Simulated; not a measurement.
# Simulated STM of Ir(221), part 3 of 3

Wanted: filled- and empty-state images of Ir(221).

Plane-wave DFT, LDA, built-in PAW (the session's first sound run).

So far, work function, upper face (eV): step 2 (relaxing the slab) 5.54.

## Step 3: Band densities for the images (continued)

Level of this step: plane-wave DFT, LDA, built-in PAW; Tersoff-Hamann images.

Band density in the cb plane at fractional x = 0.500, with atoms of Ir within 0.2 Å of it.

Values in Å⁻³, 12 rows by 16 columns, each cell a mean:
```
0.01 0.11 0.26 0.05 0.27 0.26 0.05 0.18 0.04 0.02 0.02 0.01 0.00 0.00 0.00 0.00
0.02 0.34 0.74 0.21 0.16 0.22 0.02 0.02 0.02 0.03 0.04 0.08 0.02 0.00 0.00 0.00
0.02 0.31 0.64 0.14 0.03 0.03 0.03 0.02 0.04 0.02 0.30 0.41 0.06 0.00 0.00 0.00
0.01 0.07 0.15 0.03 0.03 0.01 0.02 0.03 0.27 0.07 0.49 0.54 0.10 0.00 0.00 0.00
0.00 0.01 0.02 0.02 0.02 0.08 0.13 0.07 0.35 0.15 0.20 0.28 0.05 0.00 0.00 0.00
0.00 0.01 0.04 0.10 0.03 0.18 0.32 0.08 0.28 0.12 0.02 0.03 0.02 0.00 0.00 0.00
0.00 0.01 0.12 0.44 0.19 0.14 0.32 0.03 0.04 0.02 0.04 0.03 0.01 0.00 0.00 0.00
0.00 0.01 0.14 0.48 0.32 0.03 0.08 0.03 0.02 0.02 0.03 0.02 0.01 0.00 0.00 0.00
0.00 0.01 0.05 0.17 0.10 0.02 0.01 0.02 0.02 0.17 0.10 0.02 0.00 0.00 0.00 0.00
0.00 0.01 0.03 0.03 0.01 0.03 0.03 0.07 0.03 0.48 0.35 0.05 0.00 0.00 0.00 0.00
0.00 0.02 0.04 0.03 0.03 0.02 0.09 0.34 0.07 0.28 0.37 0.04 0.00 0.00 0.00 0.00
0.00 0.02 0.02 0.02 0.22 0.15 0.12 0.35 0.08 0.04 0.08 0.02 0.00 0.00 0.00 0.00
```
Columns run along c (16.0 Å, from fractional 0.24 to 0.86 of the cell), rows up along b (8.1 Å). Atoms in or near the plane, at fractional coordinates: Ir at (0.33, 0.83), Ir at (0.38, 0.39), Ir at (0.43, 0.94), Ir at (0.47, 0.50), Ir at (0.52, 0.05), Ir at (0.57, 0.61), Ir at (0.62, 0.17), Ir at (0.66, 0.71).

By hand: a state at energy E under a flat barrier decays with κ = 0.512 √(barrier in eV) Å⁻¹. For the window at +0.2 V the mean barrier is 5.54 − (+0.10) = 5.44 eV, so κ = 1.19 Å⁻¹ for states at the zone centre; the fit gives 1.26 Å⁻¹. It is larger, as for states with momentum along the surface, which decay faster.

Over the biases and setpoints the corrugation runs from 0.93 to 1.5 Å.

## Step 4: A changed input

A run with a changed input: it repeats the earlier run that gave the images with kpoints.mp_grid.grid from [22, 8, 1] to [6, 2, 1]; its output block differs too.

input.yaml reads:

```yaml
crystal:
  lattice:
    - [2.71529004, 0.0, 0.0]
    - [0.0, 8.14587012, 0.0]
    - [0.0, 0.0, 25.96]
  atoms:
    - { symbol: Ir, position: [0.5, 0.83333333, 0.3274268105] }
    - { symbol: Ir, position: [0.0, 0.11111111, 0.3520801233] }
    - { symbol: Ir, position: [0.5, 0.38888889, 0.3767334361] }
    - { symbol: Ir, position: [0.0, 0.66666667, 0.4013867488] }
    - { symbol: Ir, position: [0.5, 0.94444444, 0.4260400616] }
    - { symbol: Ir, position: [0.0, 0.2238380264, 0.4479894957] }
    - { symbol: Ir, position: [0.5, 0.5001841348, 0.4734400856] }
    - { symbol: Ir, position: [0.0, 0.7780873599, 0.4982462502] }
    - { symbol: Ir, position: [0.5, 0.0546994195, 0.5213307186] }
    - { symbol: Ir, position: [0.0, 0.3295809381, 0.5450539314] }
    - { symbol: Ir, position: [0.5, 0.6084958693, 0.5690544239] }
    - { symbol: Ir, position: [0.0, 0.8925642595, 0.5980990498] }
    - { symbol: Ir, position: [0.5, 0.1694764803, 0.6174205567] }
    - { symbol: Ir, position: [0.0, 0.4422748837, 0.6406930743] }
    - { symbol: Ir, position: [0.5, 0.7086195639, 0.6626070505] }
kpoints:
  mp_grid: { grid: [6, 2, 1] }
hamiltonian:
  xc: lda
scf:
  occupations: { method: fermi_dirac, width: 0.05 }
  convergence: { dr2_threshold: 1.0e-09 }
  n_extra_bands: 30
efield:
  axis: 3
  dipole_correction: true
  ramp_position: 0.97
  ramp_width: 0.06
output:
  band_densities: [{ e_range: [-0.7, 0] }, { e_range: [0, 0.7] }]
  write_potential: true
  write_density: true
  volumetric_format: npy
```

Launch:

```console
dft run input.yaml --threads 4 --pin off --max-ram 6144MiB --backend cpu --events-out ev --progress --plain --runs-dir out
```

Numbers of over 12 decimals in the logs are rounded to 6 here.

The program printed:

```text
[...]
Crystal: 15 atoms, lattice volume = 574.194 Å³
Basis set: ecut = 420 eV, 11325 PW (Γ)
Bands: 158, of which v1, the nominal top of the filled ones, is band 128 counted from 1 (127 counted from 0)
Symmetry: 2 space group operations
[...]
k-points: 8 of 12
[...]
SCF iter   1: F=—  HF=-174941.674262 eV  |F-HF|=—  |Δ(HF+E_count)|=         —  Δρ=9.00e-3  dr2=3.61e0  ethr=1.77e-3  p=-0.009 e·Å  D=-2.92e-3 V/Å  ΔV_dip=0.08 eV  dr2_dipole=1.11e0  V_vac-E_F(+/−)=5.27/5.19 eV  ⟨swp⟩=8.1  Hψ=5644  notcnv=0  defer=54
[...]
SCF iter  11: F=-174941.605075 eV  HF=-174941.605075 eV  |F-HF|=2.04e-10  |Δ(HF+E_count)|=   2.36e-9  Δρ=2.13e-7  dr2=5.26e-10  ethr=1.00e-12  p=0.007 e·Å  D=2.36e-3 V/Å  ΔV_dip=-0.06 eV  dr2_dipole=4.08e-11  V_vac-E_F(+/−)=5.47/5.54 eV  ⟨swp⟩=15.1  Hψ=4362  notcnv=0
SCF 1 converged in 11 iterations: F = -174941.605075 eV  dr2 = 5.26e-10
[...]
SCF converged after 11 iterations
Free energy (F): -174941.605075 eV
[...]
Internal energy: -174941.456244 eV  (E = F + TS)
E sigma→0 (E₀):  -174941.530659 eV
Entropy (-TS):   -0.148831 eV (-9.922 meV/atom)
Fermi energy:    5.894595 eV
Dipole field:    D = 0.002368 V/Å  (p = 0.007514 e·Å, saw-weighted, corrected)
Work function:   Φ+ = 5.4744 eV   Φ− = 5.5359 eV
[...]
--- Band table (eV; the first three rows and the last of 8) ---
  k-point 0: bands = [... 124 lower, 5.1747, 5.2758, 5.5171, 5.5465, 5.7409, 5.8064, 5.9341, 6.0119, ... 26 higher]
  k-point 1: bands = [... 124 lower, 5.3495, 5.4169, 5.5233, 5.5479, 5.7219, 5.9902, 6.0989, 6.1399, ... 26 higher]
  k-point 2: bands = [... 124 lower, 5.1393, 5.2284, 5.5076, 5.5511, 5.7123, 5.7459, 5.9543, 5.9997, ... 26 higher]
  k-point 7: bands = [... 124 lower, 6.7283, 6.7509, 6.8199, 6.8389, 6.9516, 7.0185, 7.0888, 7.1554, ... 26 higher]
--- Band densities, each state counted as filled ---
  window                                       electrons  max residual (eV)  cut levels
  e_range: [-0.7, 0]                           12.500000             2.9e-6           0
  e_range: [0, 0.7]                            12.166667             5.9e-5           0
```

Run time: 27 s. Hardware: 4 threads of Arm Neoverse V2, shared host; peak memory 2.1 GiB.

```
                                    quantity  this run  earlier run  difference
              work function, upper face (eV)     5.474        5.538      -0.064
              work function, lower face (eV)     5.536        5.592      -0.056
               dipole along the normal (e·Å)  0.007514     0.006587      9.3e-4
              decay constant at -0.7 V (Å⁻¹)     1.336        1.312       0.024
corrugation at -0.7 V, setpoint from 3 Å (Å)     1.131        1.270       -0.14
              decay constant at +0.7 V (Å⁻¹)     1.218        1.225     -0.0072
corrugation at +0.7 V, setpoint from 3 Å (Å)     1.402        1.298        0.10
```

What moves beyond 0.01 in its unit (for the dipole 0.5 % and 5e-5 e·Å, for corrugations under 0.1 Å a tenth of their size): dipole along the normal (+0.000927 e·Å), corrugation at -0.7 V, setpoint from 3 Å (-0.139 Å), corrugation at +0.7 V, setpoint from 3 Å (+0.104 Å), work function, upper face (-0.064 eV) and work function, lower face (-0.0564 eV), among others.

The change shows in the results, which are not taken further.

## Step 5: A changed input: hamiltonian.xc = "pbe"

This step: plane-wave DFT, LDA, built-in PAW; Tersoff-Hamann images, but for the change named below.

Another changed input: it repeats the earlier run that gave the images with hamiltonian.xc from lda to pbe; its output block differs too.

Edit input.yaml of step 4 so:

```diff
@@ -22,5 +22,5 @@
 kpoints:
-  mp_grid: { grid: [6, 2, 1] }
+  mp_grid: { grid: [22, 8, 1] }
 hamiltonian:
-  xc: lda
+  xc: pbe
 scf:
```

The program printed:

```text
[...]
Crystal: 15 atoms, lattice volume = 574.194 Å³
Basis set: ecut = 420 eV, 11325 PW (Γ)
Bands: 158, of which v1, the nominal top of the filled ones, is band 128 counted from 1 (127 counted from 0)
Symmetry: 2 space group operations
[...]
k-points: 60 of 176 (time reversal used)
[...]
SCF iter   1: F=—  HF=-179022.211800 eV  |F-HF|=—  |Δ(HF+E_count)|=         —  Δρ=9.67e-3  dr2=5.55e0  ethr=1.77e-3  p=-0.009 e·Å  D=-2.92e-3 V/Å  ΔV_dip=0.08 eV  dr2_dipole=1.15e0  V_vac-E_F(+/−)=4.88/4.81 eV  ⟨swp⟩=7.8  Hψ=39780  notcnv=0  defer=530
[...]
SCF iter  12: F=-179022.117539 eV  HF=-179022.117539 eV  |F-HF|=8.73e-11  |Δ(HF+E_count)|=   2.82e-9  Δρ=9.18e-8  dr2=1.15e-10  ethr=1.00e-12  p=0.007 e·Å  D=2.10e-3 V/Å  ΔV_dip=-0.05 eV  dr2_dipole=9.18e-13  V_vac-E_F(+/−)=5.18/5.23 eV  ⟨swp⟩=3.2  Hψ=18293  notcnv=0
SCF 1 converged in 12 iterations: F = -179022.117539 eV  dr2 = 1.15e-10
[...]
SCF converged after 12 iterations
Free energy (F): -179022.117539 eV
[...]
Internal energy: -179021.972742 eV  (E = F + TS)
E sigma→0 (E₀):  -179022.045140 eV
Entropy (-TS):   -0.144797 eV (-9.653 meV/atom)
Fermi energy:    6.230713 eV
Dipole field:    D = 0.002104 V/Å  (p = 0.006675 e·Å, saw-weighted, corrected)
Work function:   Φ+ = 5.1804 eV   Φ− = 5.2350 eV
[...]
--- Band table (eV; the first three rows and the last of 60) ---
  k-point 0: bands = [... 124 lower, 5.4929, 5.5708, 5.8424, 5.8466, 5.9992, 6.0768, 6.2328, 6.3165, ... 26 higher]
  k-point 1: bands = [... 124 lower, 5.5418, 5.6421, 5.6954, 5.8290, 5.9119, 6.1008, 6.2852, 6.3034, ... 26 higher]
  k-point 2: bands = [... 124 lower, 5.5382, 5.6224, 5.7878, 5.9232, 5.9581, 6.1187, 6.2465, 6.3298, ... 26 higher]
  k-point 59: bands = [... 124 lower, 7.0204, 7.0226, 7.1072, 7.1354, 7.2550, 7.3245, 7.3825, 7.4318, ... 26 higher]
--- Band densities, each state counted as filled ---
  window                                       electrons  max residual (eV)  cut levels
  e_range: [-0.7, 0]                           12.079545             2.9e-6           0
  e_range: [0, 0.7]                            13.363636             5.0e-4           0
```

Elapsed: 4.5 min, on 4 threads; peak memory 5.9 GiB; 18 min of CPU time.

Numbers from this step:

* energy at zero smearing: -179022.0451 eV
* work function, upper face: 5.180 eV
* work function, lower face: 5.235 eV
* dipole along the normal: 0.006675 e·Å
* decay constant at -0.7 V: 1.263 Å⁻¹
* decay constant at +0.7 V: 1.173 Å⁻¹
* step between the vacuum levels: -0.05460 eV

Tip height over the top atom over a1 and a2. Constant current at the density 1.329e-04 e/Å^3, sample bias -0.7 V.

Values in Å, 12 rows by 16 columns, each cell a mean:
```
2.70 2.70 2.71 2.72 2.73 2.74 2.75 2.76 2.76 2.76 2.75 2.74 2.73 2.72 2.71 2.70
3.05 3.06 3.06 3.07 3.08 3.09 3.10 3.10 3.10 3.10 3.10 3.09 3.08 3.07 3.06 3.06
3.26 3.27 3.27 3.28 3.29 3.30 3.31 3.31 3.31 3.31 3.31 3.30 3.29 3.28 3.27 3.27
3.32 3.32 3.33 3.34 3.35 3.36 3.37 3.38 3.38 3.38 3.37 3.36 3.35 3.34 3.33 3.32
3.25 3.25 3.26 3.27 3.29 3.30 3.31 3.31 3.31 3.31 3.31 3.30 3.28 3.27 3.26 3.25
3.09 3.09 3.10 3.11 3.12 3.13 3.14 3.15 3.15 3.15 3.14 3.13 3.12 3.11 3.10 3.09
2.89 2.89 2.90 2.90 2.90 2.90 2.91 2.91 2.91 2.91 2.91 2.90 2.90 2.90 2.90 2.89
2.71 2.71 2.70 2.70 2.69 2.69 2.68 2.68 2.68 2.68 2.68 2.69 2.70 2.70 2.71 2.71
2.46 2.46 2.46 2.45 2.45 2.44 2.43 2.43 2.43 2.43 2.43 2.44 2.45 2.45 2.46 2.46
2.23 2.23 2.23 2.24 2.24 2.25 2.25 2.25 2.25 2.25 2.25 2.25 2.24 2.24 2.23 2.23
2.10 2.11 2.12 2.13 2.15 2.16 2.18 2.18 2.19 2.18 2.17 2.16 2.14 2.13 2.12 2.11
2.24 2.24 2.25 2.27 2.29 2.30 2.31 2.32 2.33 2.32 2.31 2.30 2.28 2.27 2.25 2.24
```
Columns: a1 from 0 to 0.95; rows upwards: a2 from 0 to 0.967.

Tip height over the top atom over a1 and a2. Constant current at the density 1.833e-04 e/Å^3, sample bias +0.7 V.

Ten even steps from '0' (2.10 Å) to '9' (3.42 Å), each cell a mean:
```
44444555555555554444
66666666666666666666
77777888888888887777
88888999999999998888
99999999999999999999
99999999999999999999
99999999999999999999
99999999999999999999
88888888888888888888
77777777777777777777
66666666666666666666
55555555555555555555
44444444444444444444
44444333333333334444
33333332222222333333
22222222222222222222
11111111111111111111
00000000000000000000
00000000000000000000
00000000000000000000
00000111111111110000
22222222223222222222
```
Columns: a1 from 0 to 0.95; rows upwards: a2 from 0 to 0.967.

```
                                    quantity  this run  earlier run  difference
              work function, upper face (eV)     5.180        5.538       -0.36
              work function, lower face (eV)     5.235        5.592       -0.36
               dipole along the normal (e·Å)  0.006675     0.006587      8.8e-5
              decay constant at -0.7 V (Å⁻¹)     1.263        1.312      -0.049
corrugation at -0.7 V, setpoint from 3 Å (Å)     1.295        1.270       0.025
              decay constant at +0.7 V (Å⁻¹)     1.173        1.225      -0.052
corrugation at +0.7 V, setpoint from 3 Å (Å)     1.333        1.298       0.035
```

What moves beyond 0.01 in its unit (for the dipole 0.5 % and 5e-5 e·Å, for corrugations under 0.1 Å a tenth of their size): work function, upper face (-0.358 eV), work function, lower face (-0.357 eV), decay constant at +0.7 V (-0.0523 Å⁻¹), decay constant at -0.7 V (-0.0491 Å⁻¹) and corrugation at +0.7 V, setpoint from 3 Å (+0.0349 Å), among others.

## Step 6: What came out

```
work function                                                         : 5.54 eV
filled states, sample bias -0.2 V, setpoint the mean density at 3 Å   : corrugation 1.5 Å, highest over Ir
filled states, sample bias -0.2 V, setpoint the mean density at 4.5 Å : corrugation 1.1 Å, highest over Ir
filled states, sample bias -0.7 V, setpoint the mean density at 3 Å   : corrugation 1.3 Å, highest over Ir
filled states, sample bias -0.7 V, setpoint the mean density at 4.5 Å : corrugation 1.00 Å, highest over Ir
filled states, sample bias -1.5 V, setpoint the mean density at 3 Å   : corrugation 1.2 Å, highest over Ir
filled states, sample bias -1.5 V, setpoint the mean density at 4.5 Å : corrugation 0.93 Å, highest over Ir
empty states, sample bias +0.2 V, setpoint the mean density at 3 Å    : corrugation 1.3 Å, highest over Ir
empty states, sample bias +0.2 V, setpoint the mean density at 4.5 Å  : corrugation 1.1 Å, highest over Ir
empty states, sample bias +0.7 V, setpoint the mean density at 3 Å    : corrugation 1.3 Å, highest over Ir
empty states, sample bias +0.7 V, setpoint the mean density at 4.5 Å  : corrugation 0.98 Å, highest over Ir
empty states, sample bias +1.5 V, setpoint the mean density at 3 Å    : corrugation 1.3 Å, highest over Ir
empty states, sample bias +1.5 V, setpoint the mean density at 4.5 Å  : corrugation 1.0 Å, highest over Ir
```

**Reading.** The bright spots lie over Ir in the filled states and over Ir in the empty states, with corrugations from 0.93 to 1.5 Å. Between 3 and 5 Å the density falls as exp(−2κz) with κ from 1.19 to 1.34 Å⁻¹, so the current drops by a factor of 11 to 15 per ångström. On this stepped face the corrugation is mostly the profile of the step. The Tersoff-Hamann model takes an s-wave tip and leaves out forces between tip and sample. The in-plane cell was held at the value typed in, not relaxed. Spin-orbit coupling is left out, which matters for the bands of elements this heavy.

[Logs are printed without paths, hosts, clocks, repeated set-up lines and the standing remarks that a program may print on its own settings, such as how far it seeks lower states.]

[Hosts, paths, dates, database ids (printed as entryN), source tags and the programs' standing remarks are cut or masked in the printed files.]
